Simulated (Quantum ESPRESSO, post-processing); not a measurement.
# 1T-CrTe2, 1 layer: cutoff convergence, part 4 of 4

Aim: how far one choice must go before the vacuum level and the energy of 1T-CrTe2, 1 layer stand still, and what it costs.

Quantum ESPRESSO 7.5; plane-wave DFT, PBE, SSSP efficiency pseudopotentials.

So far. Step 6 (SCF with pw.x: ecutwfc 31 Ry, ecutrho 248 Ry): Counted from each run's own zero (the Fermi level), the vacuum level differs from the first run's by +1 meV. Step 7 (Self-consistent run: ecutwfc 25 Ry, ecutrho 200 Ry): Counted from each run's own zero (the Fermi level), the vacuum level differs from the first run's by +19 meV.

### 8. SCF with pw.x: ecutwfc 20 Ry, ecutrho 160 Ry

c6.in reads:

```
&control
  prefix = 'c6'
  outdir = './out'
  pseudo_dir = './pseudo'
  calculation = 'scf'
  tprnfor = .true.
/
&system
  ibrav = 0
  nat = 3
  ntyp = 2
  ecutwfc = 20
  ecutrho = 160
  occupations = 'smearing'
  smearing = 'fd'
  degauss = 0.004
  assume_isolated = 'esm'
  esm_bc = 'bc1'
  nspin = 2
  starting_magnetization(2) = 0.5
/
&electrons
  conv_thr = 1e-07
  mixing_beta = 0.4
  electron_maxstep = 120
  mixing_mode = 'local-TF'
/
ATOMIC_SPECIES
  Te  127.6000  Te_pbe_v1.uspp.F.UPF
  Cr  51.9961  cr_pbe_v1.5.uspp.F.UPF
CELL_PARAMETERS angstrom
  3.69000000000000 0.00000000000000 0.00000000000000
  -1.84500000000000 3.19563373996458 0.00000000000000
  0.00000000000000 0.00000000000000 20.15537699807804
ATOMIC_POSITIONS crystal
  Te  0.666666666667 0.333333333333 -0.078276308064
  Cr  0.000000000000 0.000000000000 0.000000000000
  Te  0.333333333333 0.666666666667 0.078276308064
K_POINTS automatic
  6 6 1 0 0 0
```

The run is started by

```sh
$ OMP_NUM_THREADS=1 mpirun -n 4 pw.x -nk 2 -in c6.in > c6.out
```

The program printed:

```text
[banner, memory and clock lines left out]
Program PWSCF v.7.5 starts
[...]
Message from routine setup:
[...]
number of electrons       =        26.00
     number of Kohn-Sham states=           17
     kinetic-energy cutoff     =      20.0000  Ry
     charge density cutoff     =     160.0000  Ry
[...]
number of k points=     7  Fermi-Dirac smearing, width (Ry)=  0.0040
[...]
Dense  grid:    54663 G-vectors     FFT dimensions: (  30,  30, 160)
[...]
negative rho (up, down):  2.859E-03 9.680E-04
     Starting wfcs are   18 randomized atomic wfcs
[...]
negative rho (up, down):  2.856E-03 3.280E-03
[...]
estimated scf accuracy    <       1.03874830 Ry
     total magnetization       =     2.44 Bohr mag/cell
     absolute magnetization    =     3.84 Bohr mag/cell
[...]
negative rho (up, down):  5.575E-03 7.543E-03
[...]
estimated scf accuracy    <       0.28418379 Ry
     total magnetization       =     2.61 Bohr mag/cell
     absolute magnetization    =     4.05 Bohr mag/cell
[...]
negative rho (up, down):  1.455E-02 1.473E-02
[...]
estimated scf accuracy    <       0.12168101 Ry
     total magnetization       =     2.54 Bohr mag/cell
     absolute magnetization    =     3.93 Bohr mag/cell
[...]
negative rho (up, down):  5.082E-03 6.945E-03
[...]
estimated scf accuracy    <       0.03125831 Ry
     total magnetization       =     2.36 Bohr mag/cell
     absolute magnetization    =     3.43 Bohr mag/cell
[...]
negative rho (up, down):  1.769E-03 5.072E-03
[...]
estimated scf accuracy    <       0.09051618 Ry
     total magnetization       =     2.46 Bohr mag/cell
     absolute magnetization    =     3.58 Bohr mag/cell
[...]
negative rho (up, down):  7.403E-04 4.152E-03
[...]
estimated scf accuracy    <       0.01266491 Ry
     total magnetization       =     2.44 Bohr mag/cell
     absolute magnetization    =     3.43 Bohr mag/cell
[...]
negative rho (up, down):  3.033E-04 4.240E-03
[...]
estimated scf accuracy    <       0.00491517 Ry
     total magnetization       =     2.44 Bohr mag/cell
     absolute magnetization    =     3.39 Bohr mag/cell
[...]
negative rho (up, down):  1.020E-04 4.208E-03
[...]
estimated scf accuracy    <       0.00729394 Ry
     total magnetization       =     2.44 Bohr mag/cell
     absolute magnetization    =     3.46 Bohr mag/cell
[...]
negative rho (up, down):  2.033E-04 4.154E-03
[...]
estimated scf accuracy    <       0.00451382 Ry
     total magnetization       =     2.44 Bohr mag/cell
     absolute magnetization    =     3.44 Bohr mag/cell
[...]
negative rho (up, down):  2.043E-03 6.217E-03
[...]
estimated scf accuracy    <       0.00268129 Ry
     total magnetization       =     2.44 Bohr mag/cell
     absolute magnetization    =     3.41 Bohr mag/cell
[...]
negative rho (up, down):  3.923E-03 7.866E-03
[...]
estimated scf accuracy    <       0.00522038 Ry
     total magnetization       =     2.44 Bohr mag/cell
     absolute magnetization    =     3.46 Bohr mag/cell
[...]
negative rho (up, down):  3.949E-03 7.939E-03
[...]
estimated scf accuracy    <       0.00078860 Ry
     total magnetization       =     2.44 Bohr mag/cell
     absolute magnetization    =     3.40 Bohr mag/cell
[...]
negative rho (up, down):  3.558E-03 7.577E-03
[...]
estimated scf accuracy    <       0.00036055 Ry
     total magnetization       =     2.44 Bohr mag/cell
     absolute magnetization    =     3.40 Bohr mag/cell
[...]
negative rho (up, down):  1.567E-03 5.174E-03
[...]
estimated scf accuracy    <       0.00026222 Ry
     total magnetization       =     2.44 Bohr mag/cell
     absolute magnetization    =     3.38 Bohr mag/cell
[...]
negative rho (up, down):  1.448E-03 5.025E-03
[...]
estimated scf accuracy    <       0.00001250 Ry
     total magnetization       =     2.44 Bohr mag/cell
     absolute magnetization    =     3.38 Bohr mag/cell
[...]
negative rho (up, down):  1.297E-03 4.839E-03
[...]
estimated scf accuracy    <       0.00000555 Ry
     total magnetization       =     2.44 Bohr mag/cell
     absolute magnetization    =     3.38 Bohr mag/cell
[...]
negative rho (up, down):  1.089E-03 4.559E-03
[...]
estimated scf accuracy    <       0.00000672 Ry
     total magnetization       =     2.44 Bohr mag/cell
     absolute magnetization    =     3.38 Bohr mag/cell
[...]
negative rho (up, down):  1.081E-03 4.556E-03
[...]
estimated scf accuracy    <       0.00000049 Ry
     total magnetization       =     2.44 Bohr mag/cell
     absolute magnetization    =     3.38 Bohr mag/cell
[...]
negative rho (up, down):  1.070E-03 4.544E-03
[...]
estimated scf accuracy    <       0.00000018 Ry
     total magnetization       =     2.44 Bohr mag/cell
     absolute magnetization    =     3.38 Bohr mag/cell
[...]
negative rho (up, down):  1.065E-03 4.540E-03
[...]
estimated scf accuracy    <       0.00000011 Ry
     total magnetization       =     2.44 Bohr mag/cell
     absolute magnetization    =     3.38 Bohr mag/cell
[...]
negative rho (up, down):  1.071E-03 4.544E-03
[...]
the Fermi energy is    -5.2374 ev
!    total energy              =    -227.75856573 Ry
     estimated scf accuracy    <          9.1E-09 Ry
     smearing contrib. (-TS)   =      -0.00087533 Ry
     internal energy E=F+TS    =    -227.75769041 Ry
[...]
one-electron contribution =     417.58284213 Ry
     hartree contribution      =    -212.63411260 Ry
     xc contribution           =     -51.28651129 Ry
     ewald contribution        =    -381.41990864 Ry
     total magnetization       =     2.44 Bohr mag/cell
     absolute magnetization    =     3.38 Bohr mag/cell
     convergence has been achieved in  21 iterations
     negative rho (up, down):  1.071E-03 4.544E-03
[...]
Total force =     0.051624     Total SCF correction =     0.000132
[...]
```

The job ended after 11 s (4 MPI ranks of Arm Neoverse V1, shared host; peak memory 0.34 GiB; 44 s of CPU time).

Numbers from this step:

| Item | Value |
| --- | --- |
| free energy | -3098.8132 eV |
| energy at zero smearing | -3098.8072 eV |
| Fermi energy | -5.237 eV |
| absolute magnetization | 3.38 μB |
| site moments | -0.1364, 2.663, -0.1364 μB |
| vacuum line at the lower end of the cell, over the Fermi level | 5.237 eV |
| vacuum line at the upper end of the cell, over the Fermi level | 5.237 eV |

The program's own clock; routines nest. Time by routine:

| routine | wall time (s) | calls |
| --- | --- | --- |
| PWSCF | 10.46 | 1 |
| electrons | 9.78 | 1 |
| c_bands | 3.66 | 21 |
| cegterg | 3.28 | 147 |
| sum_band | 2.88 | 21 |
| h_psi | 2.34 | 705 |
| fftw | 2.01 | 16395 |
| vloc_psi | 1.96 | 705 |
| newd | 1.39 | 22 |
| v_of_rho | 1.13 | 22 |
| mix_rho | 0.78 | 21 |
| fft | 0.5 | 563 |
| init_run | 0.37 | 1 |
| ffts | 0.36 | 1674 |

Counted from each run's own zero (the Fermi level), the vacuum level differs from the first run's by +97 meV.

### 9. The series side by side

All levels:

| level | vacuum level over the Fermi level (eV) | its change from the first (meV) | energy from the first (meV an atom) | SCF iterations | wall time (s) | peak memory (GiB) | CPU time (s) |
| --- | --- | --- | --- | --- | --- | --- | --- |
| ecutwfc 68 Ry, ecutrho 544 Ry | 5.14 | 0 | 0 | 26 | 112.9 | 1.64 | 451.2 |
| ecutwfc 56 Ry, ecutrho 448 Ry | 5.145 | 4.794 | 0.2295 | 30 | 96.53 | 1.27 | 385.7 |
| ecutwfc 45 Ry, ecutrho 360 Ry | 5.139 | -1.704 | 1.773 | 21 | 47.2 | 0.96 | 188.4 |
| ecutwfc 38 Ry, ecutrho 304 Ry | 5.14 | -0.5957 | 2.274 | 21 | 35.48 | 0.78 | 141.6 |
| ecutwfc 31 Ry, ecutrho 248 Ry | 5.141 | 0.9 | 36.48 | 19 | 21.61 | 0.61 | 86.13 |
| ecutwfc 25 Ry, ecutrho 200 Ry | 5.159 | 18.67 | 536.9 | 19 | 16.99 | 0.48 | 67.61 |
| ecutwfc 20 Ry, ecutrho 160 Ry | 5.237 | 96.92 | 3462 | 21 | 11 | 0.34 | 43.71 |

### 10. Outcome

```
vacuum level over the Fermi level, ecutwfc 68 Ry, ecutrho 544 Ry                                                   : 5.140 eV
cheapest step of the main series that, with all steps before it, keeps the vacuum level within 20 meV of the first : ecutwfc 25 Ry, ecutrho 200 Ry: +19 meV, 68 s of CPU time against 7.5 min
setting with the largest shift of the level                                                                        : ecutwfc 20 Ry, ecutrho 160 Ry: +97 meV
```

The cheapest step of the main series that, with all steps before it, keeps the vacuum level within 20 meV of the first is ecutwfc 25 Ry, ecutrho 200 Ry: +19 meV, 68 s of CPU time against 7.5 min. Over the series the energy moves by up to 3462 meV an atom and the vacuum level by up to 97 meV. The times come from a shared host and are rough. Peak memory is sampled during the run and can miss the peak. The geometry is as built, not relaxed.

[Logs are printed without paths, hosts, clocks, repeated set-up lines and the standing remarks that a program may print on its own settings, such as how far it seeks lower states.]

[Hosts, paths, dates, database ids (printed as entryN), source tags and the programs' standing remarks are cut or masked in the printed files.]

[Maps of the electrostatic potential energy from the unnamed code leave out the sawtooth potential of an applied field or a dipole correction, so their vacuum need not be flat; planar profiles and work functions include it.]
